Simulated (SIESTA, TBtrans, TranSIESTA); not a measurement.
# Transport through 11 atomic layers of ZnSe(001), Se-terminated, between Ag(100) leads (relaxed at zero bias, lead layers held), part 4 of 4

A study of how the conductance of 11 atomic layers of ZnSe(001), Se-terminated, between Ag(100) leads (relaxed at zero bias, lead layers held) changes with the level of theory. The current runs along the third cell vector; the first and last atoms are layers of the leads.

SIESTA 5.4.2, TranSIESTA 5.4.2 and TBtrans 5.4.2; PBE, numerical atomic orbitals (DZP), PseudoDojo norm-conserving files converted to PSML; other levels are named step by step (the session's first sound run).

So far, transmission at the Fermi level: step 5 (transmission at zero bias) 0.00206; step 7 (case periodic cell) 0.00194; step 9 (case basis SZP, periodic cell) 3.1e-4.

## 10. Self-consistent junction, 0 V, case functional LDA, periodic cell

This step: LDA, numerical atomic orbitals (DZP), PseudoDojo norm-conserving files converted to PSML; periodic run of the junction (SIESTA 5.4.2).

Changed here: functional LDA, periodic cell. The functional moves the levels of the channel against the Fermi level. The electrode was run again at this level first.

File DEV.fdf:

```
SystemLabel DEV
NumberOfAtoms 37
NumberOfSpecies 3
%block ChemicalSpeciesLabel
  1 47 Ag
  2 34 Se
  3 30 Zn
%endblock ChemicalSpeciesLabel
LatticeConstant 1.0 Ang
%block LatticeVectors
  4.150000 0.000000 0.000000
  0.000000 4.150000 0.000000
  0.000000 0.000000 42.507893
%endblock LatticeVectors
AtomicCoordinatesFormat Ang
%block AtomicCoordinatesAndAtomicSpecies
  0.000000 0.000000 1.037500 1
  2.075000 2.075000 1.037500 1
  2.075000 0.000000 3.112500 1
  0.000000 2.075000 3.112500 1
  0.000000 0.000000 5.187500 1
  2.075000 2.075000 5.187500 1
  2.075000 0.000000 7.262500 1
  0.000000 2.075000 7.262500 1
  0.000000 0.000000 9.324841 1
  2.075000 2.075000 9.309007 1
  2.075000 -0.000000 11.263598 1
  0.000000 2.075000 11.439461 1
  0.000000 0.000000 13.237017 2
  2.075000 0.000001 14.660829 3
  2.075000 2.075000 16.043939 2
  0.000000 2.075000 17.428669 3
  -0.000001 -0.000000 18.817279 2
  2.075001 -0.000000 20.217847 3
  2.075000 2.075000 21.617906 2
  -0.000000 2.075000 23.004498 3
  0.000000 -0.000000 24.389307 2
  2.074998 -0.000000 25.769529 3
  2.075000 2.074999 27.196495 2
  2.075000 -0.000000 29.170464 1
  0.000000 2.075000 28.995226 1
  0.000000 0.000000 31.130854 1
  2.075000 2.075000 31.115760 1
  2.075004 -0.000004 33.193259 1
  0.000000 2.075000 33.192553 1
  0.000000 0.000000 35.245393 1
  2.075000 2.075000 35.245393 1
  2.075000 0.000000 37.320393 1
  0.000000 2.075000 37.320393 1
  0.000000 0.000000 39.395393 1
  2.075000 2.075000 39.395393 1
  2.075000 0.000000 41.470393 1
  0.000000 2.075000 41.470393 1
%endblock AtomicCoordinatesAndAtomicSpecies
XC.Functional LDA
XC.Authors PW92
PAO.BasisSize DZP
PAO.EnergyShift 0.01 Ry
PAO.SplitNorm 0.15
Mesh.Cutoff 300 Ry
ElectronicTemperature 300 K
Spin non-polarized
MaxSCFIterations 200
SCF.MustConverge true
SCF.DM.Tolerance 0.0001
SCF.H.Tolerance 0.001 eV
SCF.Mixer.Method Pulay
SCF.Mixer.Weight 0.05
SCF.Mixer.History 10
WriteMullikenPop 1
%block kgrid.MonkhorstPack
  6 0 0 0.0
  0 6 0 0.0
  0 0 2 0.0
%endblock kgrid.MonkhorstPack
%block TS.Elecs
  Left
  Right
%endblock TS.Elecs
%block TS.Elec.Left
  HS ELEC.TSHS
  DM-init bulk
  chemical-potential Left
  semi-inf-direction -A3
  electrode-position 1
  bulk true
  Eta 0.0001 eV
  Out-of-core true
  tbt.Out-of-core false
%endblock TS.Elec.Left
%block TS.Elec.Right
  HS ELEC.TSHS
  DM-init bulk
  chemical-potential Right
  semi-inf-direction +A3
  electrode-position end -1
  bulk true
  Eta 0.0001 eV
  Out-of-core true
  tbt.Out-of-core false
%endblock TS.Elec.Right
%block TS.ChemPots
  Left
  Right
%endblock TS.ChemPots
%block TS.ChemPot.Left
  mu V/2
  contour.eq
    begin
      C-Left
      T-Left
    end
%endblock TS.ChemPot.Left
%block TS.Contour.C-Left
  part circle
  from -150.0 eV + V/2 to -10 kT + V/2
  points 40
  method g-legendre
%endblock TS.Contour.C-Left
%block TS.Contour.T-Left
  part tail
  from prev to inf
  points 10
  method g-fermi
%endblock TS.Contour.T-Left
%block TS.ChemPot.Right
  mu -V/2
  contour.eq
    begin
      C-Right
      T-Right
    end
%endblock TS.ChemPot.Right
%block TS.Contour.C-Right
  part circle
  from -150.0 eV - V/2 to -10 kT - V/2
  points 40
  method g-legendre
%endblock TS.Contour.C-Right
%block TS.Contour.T-Right
  part tail
  from prev to inf
  points 10
  method g-fermi
%endblock TS.Contour.T-Right
TS.Elecs.Neglect.Principal true
TS.Contours.Eq.Pole 2.5 eV
%block TS.Contours.nEq
  neq
%endblock TS.Contours.nEq
%block TS.Contour.nEq.neq
  part line
  from -|V|/2 - 5 kT to |V|/2 + 5 kT
  delta 0.02 eV
  method mid-rule
%endblock TS.Contour.nEq.neq
Diag.ParallelOverK true
SaveElectrostaticPotential true
DM.UseSaveDM true
SolutionMethod diagon
TS.HS.Save true
```

Launch:

```
OMP_NUM_THREADS=1 mpirun -n 4 siesta DEV.fdf > lda.scf0.out
```

Log:

```text
[...]
initatomlists: Number of atoms, orbitals, and projectors:     37   697   666
siesta: k-grid: Number of k-points = 46
Attempting to read DM from file... Failed...
InitMesh: MESH = 48 x 48 x 450 = 1036800
[...]
iscf     Eharris(eV)        E_KS(eV)     FreeEng(eV)     dDmax    Ef(eV) dHmax(eV)
[...]
scf:   25  -157815.317714  -157815.317716  -157815.340701  0.000071 -2.689241  0.002114
   scf:   26  -157815.317717  -157815.317716  -157815.340701  0.000028 -2.689335  0.001649
   scf:   27  -157815.317716  -157815.317716  -157815.340701  0.000017 -2.689375  0.001268
   scf:   28  -157815.317716  -157815.317716  -157815.340701  0.000036 -2.689421  0.000807
[...]
SCF Convergence by DM+H criterion
max |DM_out - DM_in|         :     0.0000363194
max |H_out - H_in|      (eV) :     0.0008065339
SCF cycle converged after 28 iterations
siesta:         Total = -157815.317716
siesta:         Fermi =      -2.689421
Job completed
```

Wall time 7 min (4 MPI ranks of Arm Neoverse V2, shared host); peak memory 1.4 GiB.

Counted from each run's Fermi level, the end layer's on-site energies lie 0.024 eV from those of the bulk electrode, a small step on average.

## 11. T(E) at 0 V, case functional LDA, periodic cell

This step: LDA, numerical atomic orbitals (DZP), PseudoDojo norm-conserving files converted to PSML; Hamiltonian of the periodic cell between leads' self-energies (TBtrans 5.4.2).

File TBT.fdf:

```
TS.Voltage 0 eV
TBT.HS DEV.TSHS
%block TBT.k
  12 0 0 0.0
  0 12 0 0.0
  0 0 1 0.0
%endblock TBT.k
%block TBT.Contour.line
  from -0.62 eV to 0.62 eV
  delta 0.04 eV
  method mid-rule
%endblock TBT.Contour.line
TBT.T.Bulk true
TBT.DOS.Gf true
TBT.T.Eig 0
TBT.Elecs.Eta 0.0001 eV
%include DEV.fdf
```

Launch:

```
OMP_NUM_THREADS=1 mpirun -n 4 tbtrans TBT.fdf > lda.tbt0.out
```

Log:

```text
[set-up: chosen lines alone; mixer, timer, moment and ruler lines and repeats of a warning are left out throughout]
                           *  WELCOME TO TBtrans  *
reinit: Reading from file TBT.fdf
reinit: System Label: DEV
tbt: Number of transport k-points = 74
tbt: Electronic temperature (reference)             =  300.0000 K
tbt: No applied bias
tbt:           >> Electrodes <<
tbt: >> Left
tbt:   Chemical shift                               =    0.000000 eV
tbt:   Electronic temperature                       =  300.000000 K
[...]
tbt:   Electronic temperature                       =  300.000000 K
tbt:   Electrode self-energy imaginary Eta          =  0.1000E-03 eV
ts:              >> TBtrans contour <<
 Left principal cell is perfect!
 Right principal cell is perfect!
Region (21): [A]-device
  [ 9 -- 29 ]
  [ 1 -- 8 ]
  [ 9 -- 14 ]
  [ 30 -- 37 ]
  [ 23 -- 29 ]
Region (5): [TRI] device region
tbt: [memory] sum of electrode and sparse: 11.458 MB
tbt: Estimated file size of DEV.TBT.nc: 6.135 MB
[...]
Currents (ensure entire Fermi function window):
Left -> Right, V [V] / I [A]:  0.00000     V /  0.00000     A
Left -> Right, V [V] / P [W]:  0.00000     V /  0.00000     W
```

The job ended after 3.3 min (4 MPI ranks; peak memory 0.23 GiB).

One spin. Table of transmission by energy, zero at the Fermi level:

```
energy (eV)  transmission
     -0.600       0.00483
     -0.560       0.00514
     -0.480       0.00436
     -0.440       0.00367
     -0.360       0.00327
     -0.320       0.00315
     -0.240       0.00300
     -0.200       0.00296
     -0.160       0.00294
     -0.080       0.00297
     -0.040       0.00301
      0.000       0.00308
      0.040       0.00318
      0.080       0.00330
      0.160       0.00364
      0.200       0.00386
      0.240       0.00413
      0.320       0.00485
      0.360       0.00531
      0.440       0.00649
      0.480       0.00724
      0.560       0.00912
      0.600        0.0103
```

The conductance is 0.00310 G0, 50 % over that of the case PBE, DZP. The thermopower is negative, since T(E) rises through the Fermi level. A single transverse k-point gives 55 % of T at the Fermi level, so the value hangs on the mesh. Per area that is a resistance of 0.716 Ω µm².

## 12. Self-consistent junction, 0 V (run 2)

This step: PBE, numerical atomic orbitals (DZP), PseudoDojo norm-conserving files converted to PSML; periodic run of the junction (SIESTA 5.4.2).

 The transverse mesh named in this case acts in the transmission step alone.

Changes to DEV.fdf since step 10:

```diff
@@ -54,4 +54,4 @@
 %endblock AtomicCoordinatesAndAtomicSpecies
-XC.Functional LDA
-XC.Authors PW92
+XC.Functional GGA
+XC.Authors PBE
 PAO.BasisSize DZP
```

Launch:

```
OMP_NUM_THREADS=1 mpirun -n 4 siesta DEV.fdf > dense.scf0.out
```

Log:

```text
[...]
initatomlists: Number of atoms, orbitals, and projectors:     37   697   666
siesta: k-grid: Number of k-points = 46
Attempting to read DM from file... Failed...
InitMesh: MESH = 48 x 48 x 450 = 1036800
[...]
iscf     Eharris(eV)        E_KS(eV)     FreeEng(eV)     dDmax    Ef(eV) dHmax(eV)
[...]
scf:   24  -157866.862573  -157866.862576  -157866.884556  0.000174 -2.288461  0.002534
   scf:   25  -157866.862572  -157866.862574  -157866.884558  0.000124 -2.288636  0.002395
   scf:   26  -157866.862576  -157866.862575  -157866.884559  0.000067 -2.288653  0.001413
   scf:   27  -157866.862575  -157866.862575  -157866.884559  0.000041 -2.288631  0.000978
[...]
SCF Convergence by DM+H criterion
max |DM_out - DM_in|         :     0.0000410266
max |H_out - H_in|      (eV) :     0.0009776965
SCF cycle converged after 27 iterations
siesta:         Total = -157866.862575
siesta:         Fermi =      -2.288631
Job completed
```

The job ended after 7.2 min (4 MPI ranks; peak memory 1.4 GiB).

Counted from each run's Fermi level, the end layer's on-site energies lie 0.021 eV from those of the bulk electrode, a small step on average.

## 13. Transmission at zero bias

This step: PBE, numerical atomic orbitals (DZP), PseudoDojo norm-conserving files converted to PSML; Hamiltonian of the periodic cell between leads' self-energies (TBtrans 5.4.2).

Changes to TBT.fdf since step 11:

```diff
@@ -3,4 +3,4 @@
 %block TBT.k
-  12 0 0 0.0
-  0 12 0 0.0
+  24 0 0 0.0
+  0 24 0 0.0
   0 0 1 0.0
```

Launch:

```
OMP_NUM_THREADS=1 mpirun -n 4 tbtrans TBT.fdf > dense.tbt0.out
```

Log:

```text
[set-up: chosen lines alone; mixer, timer, moment and ruler lines and repeats of a warning are left out throughout]
                           *  WELCOME TO TBtrans  *
reinit: Reading from file TBT.fdf
reinit: System Label: DEV
tbt: Number of transport k-points = 290
tbt: Electronic temperature (reference)             =  300.0000 K
tbt: No applied bias
tbt:           >> Electrodes <<
tbt: >> Left
tbt:   Chemical shift                               =    0.000000 eV
tbt:   Electronic temperature                       =  300.000000 K
[...]
tbt:   Electronic temperature                       =  300.000000 K
tbt:   Electrode self-energy imaginary Eta          =  0.1000E-03 eV
ts:              >> TBtrans contour <<
 Left principal cell is perfect!
 Right principal cell is perfect!
Region (21): [A]-device
  [ 9 -- 29 ]
  [ 1 -- 8 ]
  [ 9 -- 14 ]
  [ 30 -- 37 ]
  [ 23 -- 29 ]
Region (5): [TRI] device region
tbt: [memory] sum of electrode and sparse: 11.975 MB
tbt: Estimated file size of DEV.TBT.nc: 24.022 MB
[...]
Currents (ensure entire Fermi function window):
Left -> Right, V [V] / I [A]:  0.00000     V /  0.00000     A
Left -> Right, V [V] / P [W]:  0.00000     V /  0.00000     W
```

Elapsed: 13 min, on 4 MPI ranks; peak memory 0.24 GiB.

One spin. Transmission against energy, zero at the Fermi level:

```
energy (eV)  transmission
     -0.600       0.00439
     -0.560       0.00277
     -0.480       0.00235
     -0.440       0.00213
     -0.360       0.00194
     -0.320       0.00188
     -0.240       0.00179
     -0.200       0.00177
     -0.160       0.00176
     -0.080       0.00177
     -0.040       0.00180
      0.000       0.00183
      0.040       0.00188
      0.080       0.00194
      0.160       0.00212
      0.200       0.00223
      0.240       0.00238
      0.320       0.00275
      0.360       0.00300
      0.440       0.00366
      0.480       0.00409
      0.560       0.00527
      0.600       0.00606
```

The conductance is 0.00184 G0, 11 % under that of the case PBE, DZP. The thermopower is negative, since T(E) rises through the Fermi level. By hand: Mott's formula S = −(π²k²T/3e) d ln T/dE has the factor 7.33 µV/K × eV at 300 K; T(−0.05 eV) = 0.001790 and T(+0.05 eV) = 0.001894 give a slope of 0.568 per eV and S ≈ -4.16 µV/K, against -4.23 from the full integral. Per area that is a resistance of 1.21 Ω µm².

## 14. The ladder of levels

This step: transmission of one junction over levels of basis, functional and code, with cost (SIESTA post-processed).

The levels are set side by side. They share one geometry, unless a row names other leads, so they differ by the settings that each row names.

Times from shared hosts. Ladder, by row:

```
                                 level  program  T at E_F, sum over listed spins  conductance (G0)  r.m.s. of T(E) from the first row  core-minutes, all zero-bias steps
                              PBE, DZP  TBtrans                         0.002059          0.002072                                  0                              53.96
                         periodic cell  TBtrans                         0.001937          0.001947                            5.56e-4                              42.72
              basis SZP, periodic cell  TBtrans                          3.08e-4           3.09e-4                           0.003043                              16.11
         functional LDA, periodic cell  TBtrans                         0.003084          0.003103                           0.001566                              42.68
periodic cell, transverse k mesh 24×24  TBtrans                         0.001831          0.001841                            6.78e-4                              82.48
```

1e-10 stands for smaller values and for energies where a level's lead has no channel. Table of transmission by energy, zero at the Fermi level:

```
energy (eV)  PBE, DZP  periodic cell  basis SZP, periodic cell  functional LDA, periodic cell  periodic cell, transverse k mesh …
     -0.600   0.00293        0.00398                   0.00107                        0.00483                             0.00439
     -0.560   0.00255        0.00303                    8.8e-4                        0.00514                             0.00277
     -0.520   0.00237        0.00265                    7.6e-4                        0.00423                             0.00238
     -0.440   0.00213        0.00230                    6.1e-4                        0.00367                             0.00213
     -0.400   0.00205        0.00219                    5.6e-4                        0.00343                             0.00202
     -0.360   0.00198        0.00209                    5.1e-4                        0.00327                             0.00194
     -0.320   0.00194        0.00202                    4.8e-4                        0.00315                             0.00188
     -0.280   0.00191        0.00196                    4.4e-4                        0.00306                             0.00183
     -0.200   0.00188        0.00189                    3.9e-4                        0.00296                             0.00177
     -0.160   0.00189        0.00187                    3.7e-4                        0.00294                             0.00176
     -0.120   0.00191        0.00187                    3.5e-4                        0.00294                             0.00176
     -0.080   0.00195        0.00188                    3.3e-4                        0.00297                             0.00177
     -0.040   0.00200        0.00190                    3.2e-4                        0.00301                             0.00180
      0.000   0.00206        0.00194                    3.1e-4                        0.00308                             0.00183
      0.040   0.00214        0.00199                    3.0e-4                        0.00318                             0.00188
      0.080   0.00224        0.00205                    2.9e-4                        0.00330                             0.00194
      0.120   0.00236        0.00213                    2.8e-4                        0.00345                             0.00202
      0.160   0.00250        0.00223                    2.8e-4                        0.00364                             0.00212
      0.200   0.00267        0.00236                    2.7e-4                        0.00386                             0.00223
      0.280   0.00312        0.00269                    2.6e-4                        0.00446                             0.00255
      0.320   0.00341        0.00291                    2.6e-4                        0.00485                             0.00275
      0.360   0.00376        0.00317                    2.6e-4                        0.00531                             0.00300
      0.400   0.00417        0.00348                    2.6e-4                        0.00585                             0.00330
      0.440   0.00466        0.00385                    2.7e-4                        0.00649                             0.00366
      0.520   0.00593        0.00484                    2.7e-4                        0.00811                             0.00462
      0.560   0.00674        0.00549                    2.8e-4                        0.00912                             0.00527
      0.600   0.00769        0.00626                    2.9e-4                         0.0103                             0.00606
```

## 15. Summary of results

```json
{
  "conductance, PBE, DZP": "0.00207 G₀",
  "conductance, periodic cell": "0.00195 G₀",
  "conductance, basis SZP, periodic cell": "3.1e-4 G₀",
  "conductance, functional LDA, periodic cell": "0.00310 G₀",
  "conductance, periodic cell, transverse k mesh 24×24": "0.00184 G₀",
  "largest force component left on a free atom in the relaxation shown, at its settings": "0.0736 eV/Å"
}
```

What this shows: The conductance is 0.00207 G0 by PBE, DZP and spans 3.1e-4 (basis SZP, periodic cell) to 0.00310 G0 (functional LDA, periodic cell) over the 5 levels of the ladder counted here; side tests aren't counted. So the choice decides the result. In the case PBE, DZP the junction passes 0.11 % of what the lead's channels allow, which is tunnelling. Among rungs that give a conductance the cost spans 16 to 82 core-minutes on shared hosts, where costs within about 30 % count as alike and the number of cycles enters too; among the ladder's rungs the cheapest within 10 % of the conductance by PBE, DZP is periodic cell or PBE, DZP, a match at the Fermi level that need not hold over the whole curve. T(E) is not on one transverse mesh throughout (12×12 and 24×24), so differences between cases hold the meshes' errors too. TranSIESTA warns that the electrodes have fewer than the 20 k-points along the current that it recommends. The first level has open boundaries; rungs on a periodic cell are best compared with each other, since against an open run the change of boundary enters too. The barrier is strained to the lead's lattice, with one termination and registry; semilocal functionals give it too small a gap. Of the session's 17 records, 4 are not shown: repeated electrode runs and relaxations, cycles of the same form as earlier ones, some side tests of settings, or summaries that rest on unsound runs.

[Logs are printed without paths, hosts, clocks, repeated set-up lines and the standing remarks that a program may print on its own settings, such as how far it seeks lower states.]

[Hosts, paths, dates, database ids (printed as entryN), source tags and the programs' standing remarks are cut or masked in the printed files.]

[The hand estimate by Mott's formula is printed only where it lies within 25 % of the full integral.]
